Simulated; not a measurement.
## From PBEsol to G0W0: MgI2 (1T monolayer)

Wanted: the gap of MgI2 (1T monolayer) with a many-body correction, and the time that it takes.

Calculated with an electronic-structure code; PBEsol, then G0W0 on it, plane waves, PAW.

## (1) The starting structure

The cell holds 3 atoms: 1 Mg and 2 I. Cell: a = 4.210 Å, b = 4.210 Å, c = 33.900 Å, α = 90.0°, β = 90.0°, γ = 120.0°. It derives from I2Mg1. Vacuum lies along c.

The start is a generated structure, not a measured one. Spin-orbit coupling is left out unless a step names it. The default PAW set here is soft_2. Its files were made with PBE. The Coulomb interaction is cut off across the vacuum.

## (2) Relaxation

The structure is relaxed first.

This step: DFT, PBEsol-D3(BJ), plane waves, PAW.

input.yaml reads:

```yaml
crystal:
  lattice:
    - [4.21, 0.0, 0.0]
    - [-2.105, 3.6459669499, 0.0]
    - [0.0, 0.0, 33.9]
  atoms:
    - { symbol: Mg, position: [0.0, 0.0, 0.5] }
    - { symbol: I, position: [0.3333333333, 0.6666666667, 0.5492625369] }
    - { symbol: I, position: [0.6666666667, 0.3333333333, 0.4507374631] }
  periodic: [true, true, false]
kpoints:
  mp_grid: { grid: [6, 6, 1] }
hamiltonian:
  xc: pbesol
  dispersion: d3bj
scf:
  occupations: { method: fermi_dirac, width: 0.02 }
relax:
  f_tol: 0.01
  max_steps: 100
  cell: {}
```

Launch:

```
$ dft run input.yaml --threads 8 --pin off --max-ram 17510MiB --backend cpu --events-out ev --progress --plain --runs-dir out
```

Numbers of over 12 decimals in the logs are rounded to 6 here.

The log of the run:

```text
Engine: dft, aarch64-unknown-linux-gnu
Pseudopotentials: kind: paw
Pseudopotential: Mg, paw, valence charge 10, recommended cutoff 420 eV (normal), Mg.paw
Pseudopotential: I, paw, valence charge 17, recommended cutoff 420 eV (normal), I.paw
Functional definition: PBEsol
  exchange = pbesol_x
  correlation = pbesol_c
Crystal: 3 atoms, lattice volume = 520.349 Å³
Basis set: ecut = 420 eV, 10079 PW (Γ), exchange–correlation on 60×60×480 points (8 copies of the dense FFT grid, shifted against one another)
Bands: 27, of which v1, the nominal top of the filled ones, is band 22 counted from 1 (21 counted from 0)
Symmetry: 12 space group operations
Space group: P-3m1 (ITA 164), of the structure as read, at distance tolerance 8.0e-5 Å
k-points: 7 of 36
Non-local potential: Mg, projectors of the file, l = 0: 3, l = 1: 2, l = 2: 1
Non-local potential: I, projectors of the file, l = 0: 2, l = 1: 2, l = 2: 2, l = 3: 2
PAW form: soft (Blöchl's): semilocal exchange-correlation on the pseudo side does not see the compensation charge
PAW frozen core: Mg, regenerated for the run's functional, and the local potential with it (the file was generated under x = pbe(κ = 0.804, μ = 0.219515), c = pbe(β = 0.066725))
PAW frozen core: I, regenerated for the run's functional, and the local potential with it (the file was generated under x = pbe(κ = 0.804, μ = 0.219515), c = pbe(β = 0.066725))
PAW one-centre angular grid: Mg, 110 points (default); XC on 64 Gauss nodes
PAW one-centre angular grid: I, 590 points (default); XC on 64 Gauss nodes
Initial density: superposition of atomic densities (neutral atoms: chi_scale 0, normalization atom), corrected by the library's trained network
Initial wavefunctions: pseudopotential atomic-orbital guess
Functional: x = pbesol(κ = 0.804, μ = 0.123457), c = pbesol(β = 0.046)
SCF iter   1: F=—  HF=-16780.349120 eV  |F-HF|=—  |Δ(HF+E_count)|=         —  Δρ=1.03e-3  dr2=8.36e-3  ethr=1.77e-3  ⟨swp⟩=22.6  Hψ=1687  notcnv=0
preconditioner: auto → Resta (q_TF=auto, 1.808 Å⁻¹)  ε∞=1.4  [insulator: Δε(μ)=3.603 eV  Ē_g=9.920 eV  σ=0.020 eV  W_gap=1.00  n_scr=48 (ndim 8)  ℏωp=6.5 eV  f_vac=0.783  D(μ)=0.00/eV (n_scr^D=0)  ε∞_Penn≈1.4  vacuum switching on, ρ_ref=7.1e-3 e/Å³]
SCF iter   2: F=—  HF=-16780.345990 eV  |F-HF|=—  |Δ(HF+E_count)|=   3.13e-3  Δρ=4.70e-4  dr2=1.11e-3  ethr=1.90e-5  ⟨swp⟩=5.3  Hψ=574  notcnv=0  defer=7
SCF iter   3: F=—  HF=-16780.346136 eV  |F-HF|=—  |Δ(HF+E_count)|=   1.46e-4  Δρ=2.18e-4  dr2=2.62e-4  ethr=2.51e-6  ⟨swp⟩=3.4  Hψ=403  notcnv=0  defer=7
SCF iter   4: F=—  HF=-16780.346261 eV  |F-HF|=—  |Δ(HF+E_count)|=   1.25e-4  Δρ=5.52e-5  dr2=1.57e-5  ethr=5.96e-7  ⟨swp⟩=3.7  Hψ=298  notcnv=0  defer=7
SCF iter   5: F=—  HF=-16780.346174 eV  |F-HF|=—  |Δ(HF+E_count)|=   8.64e-5  Δρ=6.88e-6  dr2=2.75e-7  ethr=3.58e-8  ⟨swp⟩=2.9  Hψ=291  notcnv=0  defer=7
SCF iter   6: F=-16780.346176 eV  HF=-16780.346175 eV  |F-HF|=2.56e-7  |Δ(HF+E_count)|=   9.75e-7  Δρ=1.87e-6  dr2=1.47e-8  ethr=2.27e-10  ⟨swp⟩=7.3  Hψ=828  notcnv=0
SCF 1 converged in 6 iterations: F = -16780.346176 eV  dr2 = 1.47e-8
  greatest PAW one-centre occupation: 1.000 electrons in one spin orbital (limit 2), on the Mg atom at site 0 (counted from 0), in its partial waves of l = 0
relax step   1: F+E_penalty+E_count = -16780.34617562 eV  Δ(F+E_penalty+E_count) = +0.000e0 eV  max|allowed force component| = 1.891e-1 eV/Å  Δτ_max = 0.0000 Å  P = -1.491 N/m  Ω = 520.349 Å³  fix = [c, alpha, beta]  reactions: c -0.000 N/m  (6 SCF iters, dr2 threshold 1.00e-7 eV, accepted)
[...]
relax step   2: F+E_penalty+E_count = -16780.37711126 eV  Δ(F+E_penalty+E_count) = -3.094e-2 eV  max|allowed force component| = 5.980e-2 eV/Å  Δτ_max = 0.0333 Å  P = -0.698 N/m  Ω = 507.521 Å³  energy of the carried Pulay correction = +2.833e-4 eV  fix = [c, alpha, beta]  reactions: c -0.000 N/m  (5 SCF iters, dr2 threshold 3.00e-7 eV, accepted)
[...]
relax step   3: F+E_penalty+E_count = -16780.39375092 eV  Δ(F+E_penalty+E_count) = -1.664e-2 eV  max|allowed force component| = 2.993e-2 eV/Å  Δτ_max = 0.0355 Å  P = +0.020 N/m  Ω = 487.586 Å³  energy of the carried Pulay correction = +7.378e-4 eV  fix = [c, alpha, beta]  reactions: c +0.000 N/m  (5 SCF iters, dr2 threshold 3.00e-7 eV, accepted)
[...]
relax step   4: F+E_penalty+E_count = -16780.39395603 eV  Δ(F+E_penalty+E_count) = -2.051e-4 eV  max|allowed force component| = 1.589e-3 eV/Å  Δτ_max = 0.0071 Å  P = +0.001 N/m  Ω = 486.852 Å³  energy of the carried Pulay correction = +7.549e-4 eV  fix = [c, alpha, beta]  reactions: c +0.000 N/m  (5 SCF iters, dr2 threshold 5.60e-8 eV, accepted)
[...]
relax step   5: F+E_penalty+E_count = -16780.39315088 eV  Δ(F+E_penalty+E_count) = +8.052e-4 eV  max|allowed force component| = 1.573e-3 eV/Å  Δτ_max = 0.0000 Å  P = +0.001 N/m  Ω = 486.852 Å³  fix = [c, alpha, beta]  reactions: c +0.000 N/m  stress off target by 7.55e-4 N/m on what of the cell is left free  SCF on the basis re-selected at this cell (its energy is not comparable with the rows above)  (5 SCF iters)
basis re-selected at this cell: Δ(F+E_penalty+E_count) = +8.052e-4 eV, ΔP = +0.000 N/m vs the last step (what re-selecting the basis moved, of the pressure what is left beyond the Pulay correction that the steps carried, after the strain that the cell walked since its last selection, with what the two solves' SCF thresholds leave and, on support functions, any second-order correction that the steps lacked; it is no m [...]
SCF converged after 5 iterations
Free energy (F): -16780.393151 eV
Harris-Foulkes:  -16780.393151 eV  (|F-HF|=1.38e-10)
Internal energy: -16780.393151 eV  (E = F + TS)
E sigma→0 (E₀):  -16780.393151 eV
Fermi energy:    -4.483926 eV
--- Per-component energies (eV) ---
  E_band       = -1613.770902
  E_kinetic    = 455.321701
  E_local      = -86901.410748  (includes V_loc(G=0)·N_el)
  E_nonlocal   = -80.942665
  E_hartree    = 43035.388914
  E_xc         = -283.207060
  E_vxc        = -294.306596  (∫ρ·V_xc dr)
  E_paw        = -9755.662758  (= ΣΔE_a)
  E_vpaw       = -863.210369  (= ΣTr[D̂ρ^β])
  E_aug_tail   = 0.000012  (compensation charges beyond the density's cutoff)
  E_ewald      = 36749.834516
  E_disp       = -0.598210  (pairwise vdW)
  E_core_change = 0.883146  (= ΣΔE_core)
  E_smearing   = -0.000000  (= −TS)
  E_closure    = 0.000000  (closes the sum)
  Σ components = -16780.393151   (vs F -16780.393151, Δ=0.00e0)
--- Forces (eV/Å), atoms counted from 1 ---
  atom   1  Mg    -0.00000000     0.00000000     0.00000000
  atom   2  I      0.00000000     0.00000000    -0.00157265
  atom   3  I      0.00000000    -0.00000000     0.00157265
  max |Σ_I F_I| component: 3.47e-18 eV/Å
--- 2D stress c σ (N/m, compression-positive) ---
        0.000755       0.000000       0.000000
        0.000000       0.000755      -0.000000
        0.000000      -0.000000       0.000000
  P = ½ c Tr σ = 0.0008 N/m
--- Relaxed structure (4 steps of the walk, 4 accepted, 1 SCFs on fresh bases) ---
  F+E_penalty+E_count = -16780.39315088 eV   max|allowed force component| = 1.573e-3 eV/Å   (the final SCF, on the basis selected at the relaxed cell)
  cell:  # Å, volume = 486.8518 Å³
    - [4.072239, 0, 0]
    - [-2.036119, 3.526662, 0]
    - [0, 0, 33.9]
  atoms:
    - { symbol: Mg, position: [0, 0, 0.5] }
    - { symbol: I, position: [0.333333, 0.666667, 0.549538] }
    - { symbol: I, position: [0.666667, 0.333333, 0.450462] }
```

Run time: 4.5 s. Hardware: 8 threads of Arm Neoverse V1, shared host; peak memory 0.87 GiB.

Relaxation path:

| step | energy less that of the first step (eV) | largest force component (eV/Å) | volume (Å³) |
| --- | --- | --- | --- |
| 1 | 0.0000 | 0.1891 | 520.35 |
| 2 | -0.0309 | 0.0598 | 507.52 |
| 3 | -0.0476 | 0.0299 | 487.59 |
| 4 | -0.0478 | 0.0016 | 486.85 |
| 5* | -0.0470 | 0.0016 | 486.85 |

Relaxation steps marked * repeat the geometry before them on a plane-wave basis chosen anew for their cell, so energy and pressure can jump there.

Forces are held to the 12 operations that the run works with; a distortion that breaks them can't arise in this run.

| cell as run | before | after | change |
| --- | --- | --- | --- |
| a (Å) | 4.210 | 4.072 | -3.3 % |
| b (Å) | 4.210 | 4.072 | -3.3 % |

Final coordinates:

```
Mg I
1.0
     4.07224    0.00000    0.00000
    -2.03612    3.52666    0.00000
     0.00000    0.00000   33.90000
Mg I
1 2
Direct
  0.00000 0.00000 0.50000
  0.33333 0.66667 0.54954
  0.66667 0.33333 0.45046
```

## (3) The PBEsol band structure

Levels along a band path and on the mesh show where this functional puts the band edges.

This step: DFT, PBEsol, plane waves, PAW.

The cell differs from the one that the last finished run ended in (c 33.900 → 29.900 Å).

input.yaml reads:

```yaml
crystal:
  lattice:
    - [4.0722385127, 0.0, 0.0]
    - [-2.0361192563, 3.5266620022, 0.0]
    - [0.0, 0.0, 29.9]
  atoms:
    - { symbol: Mg, position: [0.0, 0.0, 0.5] }
    - { symbol: I, position: [0.3333333333, 0.6666666667, 0.5561655048] }
    - { symbol: I, position: [0.6666666667, 0.3333333333, 0.4438344952] }
  periodic: [true, true, false]
kpoints:
  mp_grid: { grid: [6, 6, 1] }
  band_path:
    path:
      - [0, 0, 0]
      - [0.5, 0, 0]
      - [0.3333333333333, 0.3333333333333, 0]
      - [0, 0, 0]
    npoints: 10
hamiltonian:
  xc: pbesol
scf:
  occupations: { method: fermi_dirac, width: 0.02 }
  n_extra_bands: 5
output:
  eigenvalues: true
  forces: true
  stress: true
  write_density: true
  write_potential: true
  elf: true
  volumetric_format: npy
```

The log of the run:

```text
[...]
Crystal: 3 atoms, lattice volume = 429.406 Å³
Basis set: ecut = 420 eV, 8355 PW (Γ), exchange–correlation on 60×60×400 points (8 copies of the dense FFT grid, shifted against one another)
Bands: 27, of which v1, the nominal top of the filled ones, is band 22 counted from 1 (21 counted from 0)
Symmetry: 12 space group operations
[...]
k-points: 7 of 36
[...]
SCF iter   1: F=—  HF=-16779.797990 eV  |F-HF|=—  |Δ(HF+E_count)|=         —  Δρ=1.15e-3  dr2=8.35e-3  ethr=1.77e-3  ⟨swp⟩=20.9  Hψ=1611  notcnv=0
[...]
SCF iter   7: F=-16779.794939 eV  HF=-16779.794939 eV  |F-HF|=4.77e-9  |Δ(HF+E_count)|=   3.07e-7  Δρ=2.78e-7  dr2=3.17e-10  ethr=3.64e-11  ⟨swp⟩=13.1  Hψ=1311  notcnv=0
SCF 1 converged in 7 iterations: F = -16779.794939 eV  dr2 = 3.17e-10
[...]
NSCF: frozen V_eff on 31 k-points
SCF converged after 7 iterations
an eigenvalue changed by more than its tolerance at an iteration that met the thresholds in force, so the SCF went on 1 time: the last check found none over its tolerance
Free energy (F): -16779.794939 eV
[...]
Internal energy: -16779.794939 eV  (E = F + TS)
E sigma→0 (E₀):  -16779.794939 eV
Fermi energy:    -4.483907 eV
[...]
--- Forces (eV/Å), atoms counted from 1 ---
  atom   1  Mg     0.00000000     0.00000000     0.00000000
  atom   2  I      0.00000000    -0.00000000     0.04694466
  atom   3  I      0.00000000     0.00000000    -0.04694466
  max |Σ_I F_I| component: 6.94e-18 eV/Å
--- 2D stress c σ (N/m, compression-positive) ---
        0.664443      -0.000000       0.000000
       -0.000000       0.664443       0.000000
        0.000000       0.000000       0.000000
  P = ½ c Tr σ = 0.6644 N/m
--- Band table (eV; the first three rows and the last of 7) ---
  k-point 0: bands = [... 18 lower, -6.5577, -6.5577, -6.2730, -6.2730, -2.1477, -1.4110 (-1.4110°), -0.3223 (-0.3314°), -0.2633, ... 1 higher]
  k-point 1: bands = [... 18 lower, -7.1697, -6.9865, -6.8731, -6.3835, -1.4629 (-1.4629°), -0.8410 (-0.8410°), -0.2232 (-0.2253°), -0.0792, ... 1 higher]
  k-point 2: bands = [... 18 lower, -8.0089, -7.3311, -7.0172, -6.6688, -2.2110, -0.9245, -0.4360 (-0.4360°), 0.5134, ... 1 higher]
  k-point 6: bands = [... 18 lower, -8.9477, -8.4506, -7.2155, -7.2155, -1.8819, 0.0021, 0.0021, 1.7319, ... 1 higher]
  ° read free of the cell's end (the report's vacuum.weakly_bound_levels)
```

It took 2.6 s on 8 threads; peak memory 0.83 GiB.

In the SCF lines HF is the Harris–Foulkes energy and dr2 the Hartree energy of the density residual, in eV; the loop may stop once dr2 is under the threshold and the program's other checks hold. Hψ counts applications of the Hamiltonian.

Numbers from this step:

* filled bands: 22
* gap: 3.586 eV
* valence top at: Γ
* conduction bottom at: M
* least direct gap: 4.123 eV
* cell height: 29.9 Å
* thickness between outer atoms: 3.359 Å
* ionisation potential (top face): 6.273 eV
* electron affinity (top face): 2.687 eV

Over mesh and path the gap is 3.586 eV, from k = Γ to k = (0.500, 0.000, 0.000). The least direct gap found is 4.123 eV, at k = (0.500, 0.000, 0.000).

Electronic bands along the path, in eV, zero at the top of the highest nominally filled band:

| point | band 19 | band 20 | band 21 | band 22 | band 23 | band 24 | band 25 | band 26 |
| --- | --- | --- | --- | --- | --- | --- | --- | --- |
| Γ | -0.28 | -0.28 | 0.00 | 0.00 | 4.13 | 4.86 | 5.95 | 6.01 |
| halfway | -1.47 | -0.85 | -0.72 | -0.25 | 4.55 | 5.45 | 5.99 | 6.67 |
| M | -1.58 | -1.25 | -0.88 | -0.54 | 3.59 | 5.33 | 5.40 | 6.41 |
| halfway | -1.99 | -1.67 | -0.97 | -0.81 | 4.17 | 6.07 | 6.11 | 6.67 |
| K | -2.67 | -2.18 | -0.94 | -0.94 | 4.39 | 6.28 | 6.28 | 8.00 |
| halfway | -1.84 | -0.91 | -0.86 | -0.54 | 4.89 | 5.89 | 6.09 | 6.74 |
| Γ | -0.28 | -0.28 | 0.00 | 0.00 | 4.13 | 4.86 | 5.95 | 6.01 |

Valence density in the ca plane at fractional y = 0.000, with atoms of Mg within 0.2 Å of it. It is the smooth field of the valence electrons, not physical close to the nuclei.

Ten steps, logarithmic in the rise over the least value, from '0' (0 e/Å³) to '9' (21 e/Å³), each cell a mean:
```
00000000000000000000001588510000000000000000
00000000000000000000000144100000000000000000
00000000000000000000111000011110000000000000
00000000000000000011111000011111000000000000
00000000000000000011211100111211000000000000
00000000000000000012221100112221000000000000
00000000000000000011111100011111000000000000
00000000000000000001111000011110000000000000
00000000000000000000000111100000000000000000
00000000000000000000000367300000000000000000
00000000000000000000001699610000000000000000
```
Columns run along c (16.0 Å, from fractional 0.20 to 0.74 of the cell), rows up along a (4.1 Å). Atoms in or near the plane, at fractional coordinates: Mg at (0.50, 0.00).

Electrostatic potential energy in the ca plane at fractional y = 0.000, with atoms of Mg within 0.2 Å of it. With pseudopotentials it is smooth inside the atoms' cores, unlike the true potential.

Ten even steps from '0' (-19 eV) to '9' (0 eV), each cell a mean:
```
99999999999999999999873000036899999999999999
99999999999999999999875100157899999999999999
99999999999999999998877544577889999999999999
99999999999999999987777777777778999999999999
99999999999999999876567888876567899999999999
99999999999999999875457888876457899999999999
99999999999999999976667888876667899999999999
99999999999999999988777666677788999999999999
99999999999999999999876311367889999999999999
99999999999999999999874000047899999999999999
99999999999999999999862000026899999999999999
```
Columns run along c (16.0 Å, from fractional 0.20 to 0.74 of the cell; values clipped at the 3rd and 97th percentile), rows up along a (4.1 Å). Atoms in or near the plane, at fractional coordinates: Mg at (0.50, 0.00).

(Continued in part 2 of 2.)

[Paths, hosts, dates, memory and timing lines, banners, echoed tables and standing remarks are left out of the program output.]

[Logs are printed without paths, hosts, clocks, repeated set-up lines and the standing remarks that a program may print on its own settings, such as how far it seeks lower states.]

[Runs of the session that timed out or met a known fault of the program may be left out.]

[Cells called generated may have been cut or substituted from an entry of the Crystallography Open Database or the Materials Project.]

[Hosts, paths, dates, database ids (printed as entryN), source tags and the programs' standing remarks are cut or masked in the printed files.]
